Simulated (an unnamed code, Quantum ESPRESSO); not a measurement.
# Tuning the work function of Au(111), part 8 of 9

Aim: how a monolayer of each of several elements shifts the work function of Au(111).

Quantum ESPRESSO 7.5; plane-wave DFT, PBE, GBRV ultrasoft pseudopotentials; geometry by the unnamed code with PAW datasets.

So far. Step 10 (Projected density of states, Br overlayer): The atomic orbitals miss 0.1 % of the occupied states; for empty states the projections can miss much more. Step 11 (Geometry from the unnamed code, I overlayer): The relaxation lowers the energy by 281 meV an atom. Held were the atoms numbered 1, 2 and 3; the forces quoted are those on the free ones.

## (12) SCF with pw.x, I overlayer

Level of this step: plane-wave DFT, PBE, GBRV ultrasoft pseudopotentials (Quantum ESPRESSO 7.5).

I.esm.in

```
&control
  prefix = 'I.esm'
  outdir = './out'
  pseudo_dir = './pseudo'
  calculation = 'scf'
  tprnfor = .true.
/
&system
  ibrav = 0
  nat = 6
  ntyp = 2
  ecutwfc = 40
  ecutrho = 200
  occupations = 'smearing'
  smearing = 'mv'
  degauss = 0.02
  assume_isolated = 'esm'
  esm_bc = 'bc1'
/
&electrons
  conv_thr = 1e-07
  mixing_beta = 0.4
  electron_maxstep = 120
  mixing_mode = 'local-TF'
/
ATOMIC_SPECIES
  Au  196.9666  au_pbe_v1.uspp.F.UPF
  I   126.9045  i_pbe_v1.uspp.F.UPF
CELL_PARAMETERS angstrom
  2.88499566719813 0.00000000000000 0.00000000000000
  1.44249783359907 2.49847953760162 0.00000000000000
  0.00000000000000 0.00000000000000 28.42235639320000
ATOMIC_POSITIONS crystal
  Au  0.666666666667 0.666666666667 -0.242020152651
  Au  0.000000000000 0.000000000000 -0.159142115851
  Au  0.333333333333 0.333333333333 -0.076264079051
  Au  0.666666666667 0.666666666667 0.010305934722
  Au  -0.000000000000 0.000000000000 0.099295288122
  I   0.333333333333 0.333333333333 0.242020152651
K_POINTS automatic
  12 12 1 0 0 0
```

Launch:

```sh
$ OMP_NUM_THREADS=1 mpirun -n 4 pw.x -nk 4 -in I.esm.in > I.esm.out
```

Log:

```text
[banner, memory and clock lines left out]
Program PWSCF v.7.5 starts

          URL

     Message from routine setup:
     using ibrav=0 with symmetry is DISCOURAGED, use correct ibrav instead

     G-vector sticks info

     bravais-lattice index     =            0
     lattice parameter (alat)  =       5.4519  a.u.
     unit-cell volume          =    1382.5398 (a.u.)^3
     number of atoms/cell      =            6
     number of atomic types    =            2
     number of electrons       =        62.00
     number of Kohn-Sham states=           37
     kinetic-energy cutoff     =      40.0000  Ry
     charge density cutoff     =     200.0000  Ry
     scf convergence threshold =      1.0E-07
     mixing beta               =       0.4000
     number of iterations used =            8  local-TF  mixing
     Exchange-correlation= SLA  PW   PBE  PBE
                           (   1   4   3   4   0   0   0)

     Effective Screening Medium Method
     Boundary Conditions: Vacuum-Slab-Vacuum
     total charge in unit cell        =   0.0000
     grid points for fit at edges     =        4

     celldm(1)=   5.451852  celldm(2)=   0.000000  celldm(3)=   0.000000
     celldm(4)=   0.000000  celldm(5)=   0.000000  celldm(6)=   0.000000

     crystal axes: (cart. coord. in units of alat)
               a(1) = (   1.000000   0.000000   0.000000 )
               a(2) = (   0.500000   0.866025   0.000000 )
               a(3) = (   0.000000   0.000000   9.851785 )

     reciprocal axes: (cart. coord. in units 2 pi/alat)
               b(1) = (  1.000000 -0.577350  0.000000 )
               b(2) = (  0.000000  1.154701  0.000000 )
               b(3) = (  0.000000  0.000000  0.101504 )

     PseudoPot. # 1 for Au read from file:
     ./pseudo/au_pbe_v1.uspp.F.UPF
     Pseudo is Ultrasoft + core correction, Zval = 11.0
     Generated by new atomic code, or converted to UPF format
     Using radial grid of  985 points,  7 beta functions with:
                l(1) =   0
                l(2) =   0
                l(3) =   1
                l(4) =   1
                l(5) =   2
                l(6) =   2
                l(7) =   3
     Q(r) pseudized with  6 coefficients,  rinner =    1.900   1.900   1.900
                                                       1.900   1.900   1.900
                                                       1.900

     PseudoPot. # 2 for I  read from file:
     ./pseudo/i_pbe_v1.uspp.F.UPF
     Pseudo is Ultrasoft + core correction, Zval =  7.0
     Generated by new atomic code, or converted to UPF format
     Using radial grid of  893 points,  6 beta functions with:
                l(1) =   0
                l(2) =   0
                l(3) =   1
                l(4) =   1
                l(5) =   2
                l(6) =   2
     Q(r) pseudized with  8 coefficients,  rinner =    1.500   1.500   1.500
                                                       1.500   1.500

     atomic species   valence    mass     pseudopotential
     Au               11.00   196.96660     Au( 1.00)
     I                 7.00   126.90450     I ( 1.00)

      6 Sym. Ops. (no inversion) found

   Cartesian axes

     site n.     atom                  positions (alat units)
         1        Au     tau(   1) = (   1.0000000   0.5773503  -2.3843305  )
         2        Au     tau(   2) = (   0.0000000   0.0000000  -1.5678339  )
         3        Au     tau(   3) = (   0.5000000   0.2886751  -0.7513373  )
         4        Au     tau(   4) = (   1.0000000   0.5773503   0.1015319  )
         5        Au     tau(   5) = (   0.0000000   0.0000000   0.9782358  )
         6        I      tau(   6) = (   0.5000000   0.2886751   2.3843305  )

     number of k points=    19  Marzari-Vanderbilt smearing, width (Ry)=  0.0200
                       cart. coord. in units 2pi/alat
        k(    1) = (   0.0000000   0.0000000   0.0000000), wk =   0.0138889
        k(    2) = (   0.0000000   0.0962250   0.0000000), wk =   0.0833333
        k(    3) = (   0.0000000   0.1924501   0.0000000), wk =   0.0833333
        k(    4) = (   0.0000000   0.2886751   0.0000000), wk =   0.0833333
        k(    5) = (   0.0000000   0.3849002   0.0000000), wk =   0.0833333
        k(    6) = (   0.0000000   0.4811252   0.0000000), wk =   0.0833333
        k(    7) = (   0.0000000  -0.5773503   0.0000000), wk =   0.0416667
        k(    8) = (   0.0833333   0.1443376   0.0000000), wk =   0.0833333
        k(    9) = (   0.0833333   0.2405626   0.0000000), wk =   0.1666667
        k(   10) = (   0.0833333   0.3367877   0.0000000), wk =   0.1666667
        k(   11) = (   0.0833333   0.4330127   0.0000000), wk =   0.1666667
        k(   12) = (   0.0833333  -0.6254628   0.0000000), wk =   0.1666667
        k(   13) = (   0.1666667   0.2886751   0.0000000), wk =   0.0833333
        k(   14) = (   0.1666667   0.3849002   0.0000000), wk =   0.1666667
        k(   15) = (   0.1666667  -0.6735753   0.0000000), wk =   0.1666667
        k(   16) = (   0.1666667  -0.5773503   0.0000000), wk =   0.0833333
        k(   17) = (   0.2500000  -0.7216878   0.0000000), wk =   0.0833333
        k(   18) = (   0.2500000  -0.6254628   0.0000000), wk =   0.1666667
        k(   19) = (   0.3333333  -0.5773503   0.0000000), wk =   0.0277778

     Dense  grid:    66193 G-vectors     FFT dimensions: (  25,  25, 243)

     Smooth grid:    46885 G-vectors     FFT dimensions: (  24,  24, 225)

     Check: negative core charge=   -0.000005

     Initial potential from superposition of free atoms

     starting charge      61.9993, renormalised to      62.0000

     negative rho (up, down):  4.802E-05 0.000E+00
     Starting wfcs are   49 randomized atomic wfcs

     Self-consistent Calculation

     iteration #  1     ecut=    40.00 Ry     beta= 0.40
     Davidson diagonalization with overlap
     ethr =  1.00E-02,  avg # of iterations =  4.7

     Threshold (ethr) on eigenvalues was too large:
     Diagonalizing with lowered threshold

     Davidson diagonalization with overlap
     c_bands:  2 eigenvalues not converged
     c_bands:  2 eigenvalues not converged
     c_bands:  1 eigenvalues not converged
     c_bands:  1 eigenvalues not converged
     ethr =  3.42E-04,  avg # of iterations = 12.4

     negative rho (up, down):  7.135E-04 0.000E+00

     total energy              =    -640.44152947 Ry
     estimated scf accuracy    <       0.26066451 Ry

     iteration #  2     ecut=    40.00 Ry     beta= 0.40
     Davidson diagonalization with overlap
     ethr =  4.20E-04,  avg # of iterations =  1.1

[...]
-3.6551  -3.0334  -1.4237  -0.3901   0.6196

          k = 0.0000 0.3849 0.0000 (  5922 PWs)   bands (ev):

   -19.4756 -11.6704 -11.2159 -10.9405 -10.7203 -10.4976 -10.3283 -10.1953
   -10.0098  -9.4538  -9.2518  -9.0204  -8.7675  -8.7334  -8.6632  -8.3516
    -8.1605  -8.0235  -7.6448  -7.6243  -7.4946  -7.2750  -7.2237  -7.1270
    -7.1085  -6.9692  -6.8549  -6.7805  -6.6440  -6.4861  -6.1819  -4.6196
    -3.8645  -2.7844  -0.1480   0.6415   1.3306

          k = 0.0000 0.4811 0.0000 (  5864 PWs)   bands (ev):

   -18.2383 -12.4222 -11.5081 -11.2737 -10.9815 -10.9206 -10.6833 -10.4447
   -10.2079  -9.5520  -9.2661  -9.1821  -8.8822  -8.4827  -8.2300  -8.1702
    -7.5871  -7.5166  -7.3261  -7.0853  -7.0025  -6.7235  -6.6651  -6.6461
    -6.5357  -6.4388  -6.2624  -6.1303  -6.0654  -5.5461  -4.9218  -4.3943
    -3.4323  -1.6294  -0.8361  -0.3125  -0.1172

          k = 0.0000-0.5774 0.0000 (  5804 PWs)   bands (ev):

   -17.5089 -13.4856 -11.5043 -11.3353 -11.0341 -10.9774 -10.7482 -10.4948
   -10.2765  -9.5803  -9.3156  -9.2465  -8.9255  -8.3207  -8.2597  -8.0314
    -7.5929  -7.2866  -6.9926  -6.9791  -6.8608  -6.6543  -6.4736  -6.4364
    -6.3661  -6.2792  -6.0714  -5.9272  -4.7176  -4.5755  -3.8020  -3.4143
    -3.1805  -3.0960  -1.2568  -1.1246  -0.6005

          k = 0.0833 0.1443 0.0000 (  5981 PWs)   bands (ev):

   -21.5451 -13.3178 -12.4352 -11.5536 -11.1719 -10.9639 -10.2016  -9.6301
    -9.4872  -9.4107  -9.1183  -9.0696  -8.9603  -8.8186  -8.7501  -8.7118
    -8.6590  -8.5558  -8.4829  -8.2929  -8.0879  -7.9147  -7.8221  -7.6107
    -7.4722  -7.4063  -7.2184  -6.8772  -6.8106  -6.6275  -6.1302  -4.6174
    -3.6562  -3.1492  -2.1000  -1.3510  -0.2316

          k = 0.0833 0.2406 0.0000 (  5932 PWs)   bands (ev):

   -20.8920 -12.5829 -11.7654 -10.9674 -10.6589 -10.4001  -9.9342  -9.7070
    -9.6310  -9.5992  -9.3822  -9.1994  -9.0332  -8.8614  -8.8551  -8.6586
    -8.5626  -8.2784  -8.1961  -8.0339  -7.9487  -7.9120  -7.6605  -7.5499
    -7.4700  -7.3038  -7.1539  -6.9148  -6.6808  -6.6068  -6.1687  -5.5845
    -3.9099  -3.4895  -1.8915  -0.7085   0.3572

          k = 0.0833 0.3368 0.0000 (  5910 PWs)   bands (ev):

   -19.9353 -11.7829 -11.1921 -10.7648 -10.5395 -10.2684 -10.1228  -9.8567
    -9.5458  -9.3684  -9.2034  -8.9613  -8.8581  -8.8524  -8.7829  -8.6748
    -8.5344  -8.3617  -8.2184  -7.9959  -7.8781  -7.7325  -7.4691  -7.3355
    -7.1095  -6.9771  -6.9088  -6.8083  -6.7142  -6.5870  -6.2256  -4.8881
    -4.5712  -3.1113  -0.5541   0.2614   1.1792

          k = 0.0833 0.4330 0.0000 (  5883 PWs)   bands (ev):

   -18.7452 -11.4016 -11.2953 -11.0848 -10.8130 -10.7624 -10.4766 -10.2571
   -10.0773  -9.5492  -9.2560  -9.0982  -8.8806  -8.7023  -8.5669  -8.1633
    -8.0336  -7.7823  -7.6345  -7.5427  -7.4116  -7.1904  -7.1490  -7.0494
    -6.8209  -6.6673  -6.5338  -6.4151  -6.0055  -5.7642  -5.3063  -5.1592
    -3.7893  -2.0165   0.1997   0.5914   0.8673

          k = 0.0833-0.6255 0.0000 (  5845 PWs)   bands (ev):

   -17.6292 -13.0564 -11.3656 -11.1930 -10.9208 -10.8350 -10.5966 -10.3431
   -10.1989  -9.5840  -9.3190  -9.2028  -8.9059  -8.6017  -8.2452  -8.1166
    -7.7716  -7.3800  -7.2157  -7.0187  -6.9327  -6.8547  -6.7791  -6.6284
    -6.5652  -6.4684  -6.3476  -6.2195  -5.6788  -4.6621  -4.1701  -3.5609
    -2.5625  -2.0113  -1.1002  -0.8432  -0.4110

          k = 0.1667 0.2887 0.0000 (  5921 PWs)   bands (ev):

   -20.0914 -11.8015 -11.1429 -10.5208 -10.2413 -10.1600  -9.9377  -9.8680
    -9.6492  -9.5485  -9.3701  -9.1540  -9.0722  -8.9805  -8.9135  -8.7171
    -8.5679  -8.3448  -8.1835  -7.9778  -7.9392  -7.6963  -7.5350  -7.3440
    -7.1218  -6.9713  -6.9448  -6.7736  -6.6976  -6.6416  -6.1863  -5.5155
    -4.9377  -3.1950  -0.6893   0.1213   1.0645

          k = 0.1667 0.3849 0.0000 (  5913 PWs)   bands (ev):

   -19.0212 -11.1451 -10.8112 -10.5076 -10.3994 -10.1425 -10.0264  -9.9808
    -9.7756  -9.5806  -9.4289  -9.2770  -9.1192  -8.9183  -8.7024  -8.6262
    -8.5171  -8.3870  -8.0834  -7.9672  -7.7804  -7.7360  -7.3951  -7.2294
    -6.9819  -6.8886  -6.6169  -6.5659  -6.4264  -5.8794  -5.6548  -5.0641
    -3.8499  -2.1624   0.5681   1.1030   1.6358

          k = 0.1667-0.6736 0.0000 (  5876 PWs)   bands (ev):

   -17.8345 -11.9890 -11.0028 -10.8714 -10.5996 -10.4240 -10.2597 -10.0622
    -9.8867  -9.6044  -9.3709  -9.2097  -8.9150  -8.7430  -8.6608  -8.3777
    -8.1248  -7.8483  -7.7314  -7.6518  -7.6064  -7.3428  -7.2594  -7.1965
    -7.0370  -6.8257  -6.5539  -6.4614  -6.2857  -4.6506  -4.2231  -3.4522
    -2.2660  -0.7752  -0.5468   0.0807   0.1880

          k = 0.1667-0.5774 0.0000 (  5872 PWs)   bands (ev):

   -17.1603 -12.9437 -11.0035 -10.9341 -10.6650 -10.4334 -10.3015 -10.0783
    -9.9353  -9.6340  -9.4357  -9.1400  -8.8695  -8.8268  -8.4987  -8.2005
    -8.1484  -7.8325  -7.5952  -7.5713  -7.4099  -7.1850  -7.0563  -6.8197
    -6.7929  -6.6720  -6.5688  -6.5020  -6.3893  -3.1004  -2.8636  -2.5075
    -2.1332  -1.7319  -0.9546  -0.6999  -0.1901

          k = 0.2500-0.7217 0.0000 (  5889 PWs)   bands (ev):

   -17.9243 -11.1061 -10.7300 -10.6544 -10.3831 -10.1036 -10.0137  -9.9168
    -9.7260  -9.5252  -9.4144  -9.3008  -9.0173  -9.0012  -8.8096  -8.5827
    -8.5145  -8.4466  -8.3547  -8.1433  -7.8953  -7.6631  -7.4607  -7.4016
    -7.0825  -6.8499  -6.5362  -6.4509  -6.2956  -4.6423  -4.1984  -3.4146
    -2.2655  -0.8019   0.7351   0.8833   1.0120

          k = 0.2500-0.6255 0.0000 (  5886 PWs)   bands (ev):

   -16.9758 -12.0935 -10.6583 -10.5852 -10.2650 -10.0969 -10.0165  -9.8226
    -9.7581  -9.7466  -9.5357  -9.3983  -9.2514  -8.9159  -8.8594  -8.6120
    -8.5047  -8.2070  -8.1388  -8.0076  -7.8356  -7.5961  -7.4698  -7.1005
    -6.8458  -6.6925  -6.5991  -6.4640  -6.3655  -3.1738  -2.5052  -1.6038
    -1.3999  -0.7055  -0.5664   0.1564   0.2958

          k = 0.3333-0.5774 0.0000 (  5904 PWs)   bands (ev):

   -16.6000 -11.3523 -11.3505 -10.3935 -10.3881 -10.3633  -9.9171  -9.8620
    -9.7934  -9.7199  -9.5366  -9.3607  -9.1152  -9.0062  -8.8123  -8.4919
    -8.4831  -8.3569  -8.3342  -7.9786  -7.9152  -7.7598  -7.6239  -6.9202
    -6.8994  -6.7620  -6.7005  -6.6858  -6.1249  -1.7225  -1.7200  -1.6729
    -1.1431  -1.1320   0.0584   0.3405   0.4449

     the Fermi energy is    -4.6001 ev

!    total energy              =    -640.44882987 Ry
     estimated scf accuracy    <       0.00000007 Ry
     smearing contrib. (-TS)   =      -0.00135307 Ry
     internal energy E=F+TS    =    -640.44747680 Ry

     The total energy is F=E-TS. E is the sum of the following terms:
     one-electron contribution =   17578.60114833 Ry
     hartree contribution      =   -8759.92067226 Ry
     xc contribution           =    -359.75491319 Ry
     ewald contribution        =   -9099.37303967 Ry

     convergence has been achieved in  22 iterations

     negative rho (up, down):  5.983E-05 0.000E+00

     Forces acting on atoms (cartesian axes, Ry/au):

     atom    1 type  1   force =     0.00000000    0.00000000   -0.01952883
     atom    2 type  1   force =     0.00000000    0.00000000    0.00529533
     atom    3 type  1   force =     0.00000000    0.00000000    0.01393479
     atom    4 type  1   force =     0.00000000    0.00000000    0.00026645
     atom    5 type  1   force =     0.00000000    0.00000000   -0.00045212
     atom    6 type  2   force =     0.00000000    0.00000000   -0.00006400

     Total force =     0.024574     Total SCF correction =     0.001241

     XML data file, charge density, pseudopotentials, collected wavefunctions

Note: The following floating-point exceptions are signalling: IEEE_DIVIDE_BY_ZERO IEEE_UNDERFLOW_FLAG IEEE_DENORMAL
Note: The following floating-point exceptions are signalling: IEEE_DIVIDE_BY_ZERO IEEE_UNDERFLOW_FLAG IEEE_DENORMAL
Note: The following floating-point exceptions are signalling: IEEE_DIVIDE_BY_ZERO IEEE_UNDERFLOW_FLAG IEEE_DENORMAL
Note: The following floating-point exceptions are signalling: IEEE_DIVIDE_BY_ZERO IEEE_UNDERFLOW_FLAG IEEE_DENORMAL
```

Numbers from this step:

- free energy: -8713.7502 eV
- Fermi energy: -4.600 eV
- vacuum line at the lower end of the cell, over the Fermi level: 5.206 eV
- vacuum line at the upper end of the cell, over the Fermi level: 3.994 eV

The potential energy, planar mean oscillates, so the rows of the table below give means over windows of 2.46 Å about each position, cut where the curve ends. Its maxima inside the range that stand out by 2 % of the span (Å: eV): -5.7: 0.450, -4.6: -2.18, -3.4: 0.353, -2.2: -2.08, -0.9: 1.12, 0.2: -2.10, 1.5: 1.60, 4.7: 4.37. Its minima: -6.4: -2.67, -4.9: -2.99, -4.1: -2.99, -2.6: -2.89, -1.8: -2.87, -0.1: -2.84, 0.7: -2.84, 2.5: -2.41, 6.9: -30.6.

Electrostatic potential energy of an electron; zero at the Fermi level. Table of potential energy, planar mean by z; means over each step:

```csv
z (Å),"potential energy, planar mean (eV)"
-12.92,5.21
-10.46,5.19
-8.00,1.58
-5.54,-1.74
-3.08,-1.81
-0.62,-1.48
1.84,-1.06
4.30,2.13
6.76,-14.4
9.22,3.44
11.68,3.99
14.14,3.99
```

The covered face stands at 3.99 eV against 5.33 eV when clean.

Inside the slab this potential holds the local part of the pseudopotentials, which can be repulsive at the nuclei; only its value in the vacuum has a meaning of its own.

[end of part 8 of 9]

[Logs are printed without paths, hosts, clocks, repeated set-up lines and the standing remarks that a program may print on its own settings, such as how far it seeks lower states.]

[Hosts, paths, dates, database ids (printed as entryN), source tags and the programs' standing remarks are cut or masked in the printed files.]

[Maps of the electrostatic potential energy from the unnamed code leave out the sawtooth potential of an applied field or a dipole correction, so their vacuum need not be flat; planar profiles and work functions include it.]
